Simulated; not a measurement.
The electronic bands computed for Sn wire along [100], 25 atoms a period, H-terminated.

Level of theory: DFT PBE, plane waves, PAW; relaxation at a fixed period; PAW set soft_1. Settings: stretch 0.94, cutoff 420 eV, 1×1×10 k-mesh, Fermi-Dirac occupations, smearing width 0.05 eV, PAW set soft 1. Values taken over the cell's volume include its vacuum. The program's warnings: k point list ram cut and stress SCF threshold loose.

Electronic bands along the path, in eV, zero at the Fermi level; v1 is the highest filled band, c1 the lowest empty one:

| point | v4 | v3 | v2 | v1 | c1 | c2 | c3 | c4 |
| --- | --- | --- | --- | --- | --- | --- | --- | --- |
| Γ | -1.18 | -1.14 | -1.14 | -0.82 | 0.82 | 1.45 | 1.46 | 1.48 |
| halfway | -1.48 | -1.12 | -1.12 | -0.95 | 0.99 | 1.16 | 1.16 | 1.28 |
| Z | -1.37 | -1.26 | -1.26 | -1.22 | 0.93 | 0.98 | 0.98 | 0.98 |

What are the main numbers here, and why do they look so?

The 370 valence electrons fill 185 bands exactly, which allows a gap. On this path the gap is direct, 1.65 eV, with the valence top at Γ and the conduction bottom at Γ.

The run (relaxation of atoms and bands, PBE, Sn5H4, 45 atoms, k-mesh 1×1×10, cutoff 420 eV) took 21 min on 4 threads of Intel Xeon Platinum 8375C at 2.90GHz (Ice Lake), shared host.

[Hosts, paths, dates, database ids (printed as entryN), source tags and the programs' standing remarks are cut or masked in the printed files.]
